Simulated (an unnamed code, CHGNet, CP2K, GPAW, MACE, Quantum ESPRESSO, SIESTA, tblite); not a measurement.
# GPAW runs on the unslipped end of a generalised stacking fault on (111) of Pb (72 atoms)

Aim: run the unslipped end of a generalised stacking fault on (111) of Pb (72 atoms) in GPAW and see how near its forces come to a plane-wave reference.

Main program and level: GPAW 26.7.0; the method is named at each step.

## (1) Starting point

The cell holds 72 atoms: 72 Pb. Its edges and angles: a = 10.501 Å, b = 12.125 Å, c = 17.247 Å, α = 90.0°, β = 90.0°, γ = 90.0°. It derives from Pb (fcc). Fcc Pb (a = 4.95 Å), cell with z along [111], 3 x 2 x 2 periods; the third cell vector is tilted by 0.000 of 1/2[1-10] and lengthened by 0.1 Å, so the stacking has no slip; displaced by a Gaussian of 0.01 Å. Then every atom was moved at random, 0.05 Å r.m.s. a Cartesian component. The structure's axis is c.

The yardstick, on the same geometry:

| Item | Value |
| --- | --- |
| method | Kohn-Sham DFT, PBE, SSSP efficiency 1.3.0 pseudopotentials, plane waves (Quantum ESPRESSO 7.5); sssp-pbe-1.3.0-efficiency, cutoffs 45/360 Ry, Γ point |
| r.m.s. force component | 0.1571 eV/Å |
| longest force | 0.4796 eV/Å |
| pressure | 2.741 GPa |
| time | 23 min on 4 MPI ranks of Arm Neoverse V2, shared host |
| CPU time | 1.6 h |

## (2) PBE, LCAO dzp, h 0.2 Å

Method: Kohn-Sham DFT, PBE, PAW, atomic orbitals (dzp).

The input, run.py:

```python
import numpy as np
from ase.io import read
from gpaw import GPAW, FermiDirac

atoms = read("structure.xyz")
atoms.calc = GPAW(
    mode="lcao",
    basis="dzp",
    h=0.2,
    xc="PBE",
    kpts={"size": (1, 1, 1), "gamma": True},
    occupations=FermiDirac(0.05),
    maxiter=200,
    symmetry={"point_group": False},
    txt="gpaw.txt",
)
energy = atoms.get_potential_energy(force_consistent=True)
forces = atoms.get_forces()
print(f"energy {energy:.6f} eV")
print("forces (eV/A)")
for i, (a, f) in enumerate(zip(atoms, forces)):
    print(f"{i:4d} {a.symbol:2s} {f[0]:10.5f} {f[1]:10.5f} {f[2]:10.5f}")
print(f"Fermi level {atoms.calc.get_fermi_level():.4f} eV")
for k in range(len(atoms.calc.get_ibz_k_points())):
    for s in range(atoms.calc.get_number_of_spins()):
        e = atoms.calc.get_eigenvalues(kpt=k, spin=s)
        n = np.searchsorted(e, atoms.calc.get_fermi_level())
        print(f"k {k} spin {s} levels about the Fermi level:", np.round(e[max(n - 6, 0):n], 4).tolist(), "|", np.round(e[n:n + 6], 4).tolist())
```

The input, structure.xyz:

```xyz
72
Lattice="10.50054 0.00000 0.00000 0.00000 12.12497 0.00000 0.00000 0.00000 17.24730" Properties=species:S:1:pos:R:3 pbc="T T T"
Pb 8.76921 9.04668 17.13157
Pb 8.73162 11.05082 2.92514
Pb 5.20701 9.10864 17.12985
Pb 5.25689 11.13521 2.82425
Pb 6.98569 6.08467 17.23402
Pb 7.08723 8.09511 2.95257
Pb 7.00449 10.17746 5.69075
Pb 8.70799 3.06640 17.15623
Pb 8.79147 5.07381 2.88996
Pb 8.74327 7.04388 5.85097
Pb 8.72532 9.10476 8.67039
Pb 8.76827 11.08829 11.44238
Pb 1.69374 9.02328 17.03809
Pb 1.83255 11.03578 2.92135
Pb 3.54834 6.05291 17.12105
Pb 3.46266 8.10518 2.86391
Pb 3.55601 10.09477 5.63021
Pb 5.24649 3.02858 17.08966
Pb 5.19315 5.11092 2.82097
Pb 5.28461 7.05164 5.65315
Pb 5.19325 9.04402 8.57381
Pb 5.20921 11.12066 11.41754
Pb 7.02434 12.09260 17.19349
Pb 6.87460 2.00656 2.88409
Pb 6.93099 4.06380 5.65711
Pb 6.98937 6.01641 8.67143
Pb 7.03085 8.01351 11.38011
Pb 7.03011 10.07318 14.25541
Pb 8.81699 1.10058 5.65918
Pb 8.71072 2.95874 8.54362
Pb 8.74159 4.97572 11.42323
Pb 8.74348 7.08171 14.29422
Pb 0.00756 6.11341 17.15261
Pb 0.09566 8.02418 2.84925
Pb 0.06909 10.07840 5.79889
Pb 1.76178 3.12194 17.13864
Pb 1.83287 5.14584 2.94153
Pb 1.75496 7.09456 5.72559
Pb 1.70508 9.09906 8.46463
Pb 1.80788 11.13363 11.40547
Pb 3.49899 0.10100 17.21022
Pb 3.47326 1.95103 2.88392
Pb 3.53417 4.11412 5.66729
Pb 3.52010 6.16991 8.57432
Pb 3.46759 8.11670 11.41116
Pb 3.57669 10.09780 14.18039
Pb 5.23777 1.10386 5.66074
Pb 5.29406 3.01293 8.63900
Pb 5.22181 5.04969 11.34855
Pb 5.18968 6.99950 14.21936
Pb 6.94779 12.08217 8.57915
Pb 6.92511 2.05130 11.43910
Pb 6.95724 3.98402 14.31043
Pb 8.73403 1.02395 14.24127
Pb 0.01250 12.09927 17.08362
Pb 10.48825 1.99674 2.86184
[... 12 atom lines left out ...]
Pb 10.46788 12.07514 8.55501
Pb 10.40204 1.98789 11.40391
Pb 0.03497 3.99627 14.33216
Pb 1.60763 1.11368 14.28818
```

On the command line:

```sh
OMP_NUM_THREADS=1 python run.py > output.txt
```

Log:

```text
energy -243.373017 eV
forces (eV/A)
   0 Pb   -0.10433    0.01385    0.21982
   1 Pb    0.32940    0.10355   -0.28909
   2 Pb    0.04021    0.12035    0.10816
   3 Pb    0.01899   -0.02919   -0.14164
   4 Pb   -0.02400    0.00009    0.02905
   5 Pb   -0.17642   -0.17145   -0.32541
   6 Pb    0.13233   -0.02067    0.16446
   7 Pb    0.13915   -0.13471    0.18665
   8 Pb    0.06103   -0.14966   -0.12977
   9 Pb   -0.08020    0.12520   -0.24726
  10 Pb   -0.02717   -0.12708   -0.28846
  11 Pb   -0.03831   -0.01647    0.01255
  12 Pb    0.10654    0.22184    0.42489
  13 Pb   -0.25991    0.10318   -0.40176
  14 Pb   -0.00136    0.04361    0.25201
  15 Pb    0.25566   -0.07806   -0.27623
  16 Pb    0.17584    0.12634    0.25020
  17 Pb    0.03772    0.03509    0.24935
  18 Pb    0.25691   -0.02512   -0.22458
  19 Pb   -0.10865    0.08685    0.14213
  20 Pb    0.21881    0.15201   -0.08773
  21 Pb    0.26968   -0.05917   -0.02676
  22 Pb   -0.13608   -0.00007    0.05958
  23 Pb    0.26607    0.04476   -0.31114
[...]
64 Pb   -0.13498    0.02163   -0.19658
  65 Pb   -0.31552    0.04994    0.25981
  66 Pb    0.05003   -0.13885   -0.14154
  67 Pb   -0.25411    0.12111    0.13811
  68 Pb    0.11192    0.26529    0.04865
  69 Pb    0.26190    0.07027    0.01419
  70 Pb   -0.16280    0.20253   -0.18982
  71 Pb    0.41312   -0.17954   -0.08107
Fermi level 7.5914 eV
k 0 spin 0 levels about the Fermi level: [7.2475, 7.2572, 7.494, 7.5252, 7.5383, 7.5559] | [7.5991, 7.6075, 7.6101, 7.6404, 7.6598, 7.6874]
```

gpaw.txt:

```text
Input parameters:
  mode=LCAO(),
  basis={'default': 'dzp'},
  h=0.2,
  kpts=MonkhorstPack(size=(1, 1, 1), gamma=True),
  maxiter=200,
  occupations=Occupations(name='fermi-dirac', width=0.05, fixmagmom=False),
  symmetry=Symmetry(point_group=False),
  xc=XC(name='PBE')
        Pb---------------Pb-------.
       /|                         |
      / | Pb       Pb       Pb    |
     /  |                         |
    /Pb |    Pb       Pb          |
   /   Pb       Pb      Pb       Pb
  /     |Pb                       |
 *      | Pb      Pb       Pb     |
 | Pb   |   Pb      PPb      Pb   |
 |      |     Pb                Pb|
 |    Pb|      Pb      Pb         |
 |      Pb       Pb      PPb      Pb
 |      | Pb       Pb       Pb    |
 |      |  Pb      Pb       Pb    |
 |   Pb |    Pb       Pb          |
 |     Pb       Pb      Pb        |
 |     Pb       Pb      Pb        |
 |      |Pb       Pb       Pb     |
 |      |   Pb      Pb       Pb   |
[... lines left out ...]
  Fermi-Dirac:
[... lines left out ...]
xc functional:
  name: PBE with 2 nearest neighbor stencil
interpolation: tri-quintic # 5. degree polynomial
convergence criteria:
- Maximum [total energy] change in last 3 cyles: 0.0005 eV / valence electron
- Maximum integral of absolute [dens]ity change: 0.0001 electrons / valence electron
- Maximum integral of absolute [eigenst]ate change: 4e-08 eV^2 / valence electron
maximum number of iterations: 200
SCF iterations
|iter     |      energy | eigst |  dens |
|---------|-------------|-------|-------|
|iter:   1| -249.789446 |      c|       |
|iter:   2| -248.676892 |      c| -1.55 |
|iter:   3| -244.935239 |      c| -1.59 |
|iter:   4| -314.104155 |      c| -1.93 |
|iter:   5| -243.409006 |      c| -1.16 |
|iter:   6| -243.438727 |      c| -2.22 |
|iter:   7| -243.885566c|      c| -2.26 |
|iter:   8| -243.323502 |      c| -2.13 |
|iter:   9| -243.130638 |      c| -2.39 |
|iter:  10| -243.109274c|      c| -2.72 |
|iter:  11| -243.081138c|      c| -2.89 |
|iter:  12| -243.081031c|      c| -3.55 |
|iter:  13| -243.080765c|      c| -3.89 |
|iter:  14| -243.080840c|      c| -4.06c|
Converged in 14 steps
Energy contributions relative to reference atoms: (reference = -40843761.362221)
Energy contributions:
  Kinetic:         206.779291
  Coulomb:        -199.905106
  Zero:              4.591258
  External:          0.000000
  Xc:             -254.254108
  Entropy:          -0.584352
  Spinorbit:         0.000000
  ----------------------------
  Free energy:    -243.373017
  Extrapolated:   -243.080840
dipole moment: (-84.011562, 201.172331, 775.871564)  # |e|*Ang
Fermi level: 7.591
Eigenvalues  # (at kpt = [0.000, 0.000, 0.000])
| band index |      eig [eV] | occ [0-2] |
|------------|---------------|-----------|
|          0 |        -9.703 |     2.000 |
|        ... |               |           |
|        495 |         7.227 |     1.999 |
|        496 |         7.243 |     1.998 |
[...]
|        510 |         7.821 |     0.020 |
|        ... |               |           |
|        608 |        12.143 |     0.000 |
Gap: 0.043 eV
Transition (v -> c):
  (s=0, k=0, n=502, [0.00, 0.00, 0.00]) -> (s=0, k=0, n=503, [0.00, 0.00, 0.00])
No difference between direct/indirect transitions
```

Hardware: 1 thread of Arm Neoverse V2, shared host.

Banners, paths, timers and routine set-up lines are dropped from the logs unmarked, and long logs keep their key lines alone; longer cuts are marked.

Against the reference:

```yaml
r_m_s_force_component: 0.1673 eV/Å
r_m_s_difference_of_force_components: 15.46 meV/Å
longest_difference_of_force_vectors: 46.06 meV/Å
force_difference_over_r_m_s_force: 9.839 %
slope_of_forces_against_the_reference_s: 1.062
correlation_of_force_components: 0.9974
```

The surroundings of Pb35, which bears the longest force, nearest first, numbered as they follow in the input and with coordinates relative to it.

```csv
atom,x,y,z,distance (Å),bonds,Fx,Fy,Fz (eV/Å)
Pb35,0.00,0.00,0.00,0.00,12,-0.374,-0.072,-0.345
Pb39,1.64,-0.98,2.67,3.28,12,0.028,-0.057,0.353
Pb69,-0.10,2.00,2.76,3.40,12,0.112,0.265,0.049
Pb38,1.69,-2.98,-0.07,3.43,12,0.125,-0.016,-0.020
Pb61,1.64,3.04,-0.11,3.45,12,0.144,-0.013,0.166
Pb17,3.49,0.02,-0.17,3.49,12,0.176,0.126,0.250
Pb14,1.76,0.96,-2.88,3.51,12,-0.260,0.103,-0.402
Pb10,-1.83,-3.03,0.05,3.54,12,-0.080,0.125,-0.247
Pb2,-1.84,0.97,-2.87,3.55,12,0.329,0.104,-0.289
Pb11,-1.84,-0.97,2.87,3.55,12,-0.027,-0.127,-0.288
Pb7,-3.57,0.10,-0.11,3.57,12,0.132,-0.021,0.164
Pb34,0.03,-2.05,-2.95,3.59,12,-0.358,0.049,-0.057
Pb29,-1.75,3.15,-0.14,3.60,12,-0.183,-0.021,0.066
```

Atoms are counted from 1 here, from 0 in the log.

Forces lie 9.8 % from the reference's.

## (3) PBE, plane waves 350 eV

Method: Kohn-Sham DFT, PBE, PAW, plane waves.

Changes to run.py since step 2:

```diff
@@ -2,3 +2,4 @@
 from ase.io import read
-from gpaw import GPAW, FermiDirac
+from gpaw import GPAW, FermiDirac, PW
+from ase.parallel import parprint as print
 
@@ -6,5 +7,3 @@
 atoms.calc = GPAW(
-    mode="lcao",
-    basis="dzp",
-    h=0.2,
+    mode=PW(350),
     xc="PBE",
@@ -14,2 +13,3 @@
     symmetry={"point_group": False},
+    nbands=589,
     txt="gpaw.txt",
@@ -22,2 +22,6 @@
     print(f"{i:4d} {a.symbol:2s} {f[0]:10.5f} {f[1]:10.5f} {f[2]:10.5f}")
+stress = -atoms.get_stress(voigt=False) * 160.21766
+print("stress (GPa, compression positive)")
+for row in stress:
+    print(" ".join(f"{x:10.4f}" for x in row))
 print(f"Fermi level {atoms.calc.get_fermi_level():.4f} eV")
```

structure.xyz is that of step 2.

On the command line:

```sh
OMP_NUM_THREADS=1 mpirun -np 4 gpaw python run.py > output.txt
```

Log:

```text
energy -257.594988 eV
forces (eV/A)
   0 Pb   -0.07958    0.01607    0.20824
   1 Pb    0.29977    0.08084   -0.27318
   2 Pb    0.04429    0.13036    0.11434
   3 Pb    0.01341   -0.00815   -0.13376
   4 Pb   -0.02548   -0.00900    0.04038
   5 Pb   -0.15549   -0.15073   -0.30038
   6 Pb    0.10788    0.01125    0.13242
   7 Pb    0.11567   -0.14286    0.16437
   8 Pb    0.06716   -0.15917   -0.13677
   9 Pb   -0.07260    0.13188   -0.23338
  10 Pb   -0.02897   -0.09424   -0.25848
  11 Pb   -0.01837   -0.01721    0.02576
[...]
67 Pb   -0.23010    0.08059    0.11903
  68 Pb    0.10862    0.23854    0.04016
  69 Pb    0.23416    0.06268    0.02945
  70 Pb   -0.15504    0.15627   -0.16429
  71 Pb    0.35619   -0.16651   -0.05958
stress (GPa, compression positive)
    1.7234     0.0322    -0.0028
    0.0322    -9.1783     0.7801
   -0.0028     0.7801    -1.0176
Fermi level 7.5463 eV
k 0 spin 0 levels about the Fermi level: [7.1988, 7.2082, 7.4512, 7.4819, 7.4933, 7.5122] | [7.5535, 7.5614, 7.5646, 7.595, 7.6149, 7.6415]
```

gpaw.txt:

```text
Input parameters:
  mode=PW(ecut=350.0),
  kpts=MonkhorstPack(size=(1, 1, 1), gamma=True),
  maxiter=200,
  nbands=589,
  occupations=Occupations(name='fermi-dirac', width=0.05, fixmagmom=False),
  symmetry=Symmetry(point_group=False),
  xc=XC(name='PBE')
[... lines left out ...]
  Converge bands: occupied
[... lines left out ...]
  Fermi-Dirac:
[... lines left out ...]
convergence criteria:
- Maximum [total energy] change in last 3 cyles: 0.0005 eV / valence electron
[... lines left out ...]
Converged in 21 steps
[... lines left out ...]
  Free energy:    -257.594988
[... lines left out ...]
Fermi level: 7.546
[... lines left out ...]
|------------|---------------|-----------|
|          0 |        -9.651 |     2.000 |
|        ... |               |           |
|        495 |         7.179 |     1.999 |
|        496 |         7.195 |     1.998 |
[...]
|        ... |               |           |
[...]
Gap: 0.041 eV
Transition (v -> c):
  (s=0, k=0, n=502, [0.00, 0.00, 0.00]) -> (s=0, k=0, n=503, [0.00, 0.00, 0.00])
No difference between direct/indirect transitions
Stress tensor  # eV/Ang^3
|         x |         y |         z |
|-----------|-----------|-----------|
[...]
| -0.000201 |  0.057287 | -0.004869 |
|  0.000017 | -0.004869 |  0.006351 |
```

Compared with the plane-wave run:

| Property | Result |
| --- | --- |
| r.m.s. force component | 0.1519 eV/Å |
| r.m.s. difference of force components | 6.409 meV/Å |
| longest difference of force vectors | 19.2 meV/Å |
| force difference over r.m.s. force | 4.079 % |
| slope of forces against the reference's | 0.9668 |
| correlation of force components | 0.9997 |
| pressure | -2.824 GPa |
| pressure difference | -5.565 GPa |

This run lies far from the reference in pressure at the same functional.

Against the first run (9.8 %), the force difference from the reference is 4.1 % (21 SCF steps against 14).

## (4) PBE, LCAO szp(dzp), h 0.2 Å

Method: Kohn-Sham DFT, PBE, PAW, atomic orbitals (szp(dzp)).

Changes to run.py since step 3:

```diff
@@ -2,4 +2,3 @@
 from ase.io import read
-from gpaw import GPAW, FermiDirac, PW
-from ase.parallel import parprint as print
+from gpaw import GPAW, FermiDirac
 
@@ -7,3 +6,5 @@
 atoms.calc = GPAW(
-    mode=PW(350),
+    mode="lcao",
+    basis="szp(dzp)",
+    h=0.2,
     xc="PBE",
@@ -13,3 +14,2 @@
     symmetry={"point_group": False},
-    nbands=589,
     txt="gpaw.txt",
@@ -22,6 +22,2 @@
     print(f"{i:4d} {a.symbol:2s} {f[0]:10.5f} {f[1]:10.5f} {f[2]:10.5f}")
-stress = -atoms.get_stress(voigt=False) * 160.21766
-print("stress (GPa, compression positive)")
-for row in stress:
-    print(" ".join(f"{x:10.4f}" for x in row))
 print(f"Fermi level {atoms.calc.get_fermi_level():.4f} eV")
```

structure.xyz is that of step 3.

On the command line:

```sh
OMP_NUM_THREADS=1 python run.py > output.txt
```

Log:

```text
energy -223.886942 eV
forces (eV/A)
   0 Pb   -0.11590    0.01476    0.23271
   1 Pb    0.34372    0.10662   -0.30510
   2 Pb    0.03630    0.12617    0.12159
   3 Pb    0.03313   -0.03865   -0.16367
   4 Pb   -0.02206   -0.00015    0.03708
   5 Pb   -0.18271   -0.16731   -0.34517
   6 Pb    0.14221   -0.01677    0.18681
   7 Pb    0.14005   -0.13807    0.20286
   8 Pb    0.06722   -0.15671   -0.14324
   9 Pb   -0.08280    0.12606   -0.25460
  10 Pb   -0.03662   -0.12180   -0.30524
  11 Pb   -0.03448   -0.00726    0.00740
[...]
67 Pb   -0.26789    0.12666    0.14368
  68 Pb    0.11015    0.27190    0.06124
  69 Pb    0.27324    0.06358    0.00059
  70 Pb   -0.17696    0.21259   -0.18786
  71 Pb    0.44939   -0.19010   -0.08725
Fermi level 7.6234 eV
k 0 spin 0 levels about the Fermi level: [7.2895, 7.299, 7.5169, 7.5488, 7.5659, 7.5811] | [7.631, 7.6355, 7.6387, 7.6695, 7.7209, 7.748]
```

gpaw.txt:

```text
Input parameters:
  mode=LCAO(),
  basis={'default': 'szp(dzp)'},
  h=0.2,
  kpts=MonkhorstPack(size=(1, 1, 1), gamma=True),
  maxiter=200,
  occupations=Occupations(name='fermi-dirac', width=0.05, fixmagmom=False),
  symmetry=Symmetry(point_group=False),
  xc=XC(name='PBE')
[... lines left out ...]
  Fermi-Dirac:
[... lines left out ...]
convergence criteria:
- Maximum [total energy] change in last 3 cyles: 0.0005 eV / valence electron
[... lines left out ...]
Converged in 14 steps
[... lines left out ...]
  Free energy:    -223.886942
[... lines left out ...]
Fermi level: 7.623
[... lines left out ...]
|          0 |        -9.756 |     2.000 |
|        ... |               |           |
|        495 |         7.266 |     1.998 |
|        496 |         7.284 |     1.998 |
[...]
|        510 |         7.879 |     0.012 |
|        ... |               |           |
|        608 |        12.202 |     0.000 |
Gap: 0.050 eV
Transition (v -> c):
  (s=0, k=0, n=502, [0.00, 0.00, 0.00]) -> (s=0, k=0, n=503, [0.00, 0.00, 0.00])
No difference between direct/indirect transitions
```

Numbers from this run, and their distance from the reference:

- r.m.s. force component: 0.1767 eV/Å
- r.m.s. difference of force components: 24.73 meV/Å
- longest difference of force vectors: 83.7 meV/Å
- force difference over r.m.s. force: 15.74 %
- slope of forces against the reference's: 1.12
- correlation of force components: 0.9959

This is a coarse setting, run to see what it loses.

Against the first run (9.8 %), the force difference from the reference is 16 %, with 1008 basis functions against 1656: the smaller basis costs accuracy.

(Part 1 of 2 ends here.)

[Also dropped from logs without a mark: logging warnings of Python, and SIESTA's first energy breakdown and zero terms.]

[Logs are printed without paths, hosts, clocks, repeated set-up lines and the standing remarks that a program may print on its own settings, such as how far it seeks lower states.]

[Hosts, paths, dates, database ids (printed as entryN), source tags and the programs' standing remarks are cut or masked in the printed files.]
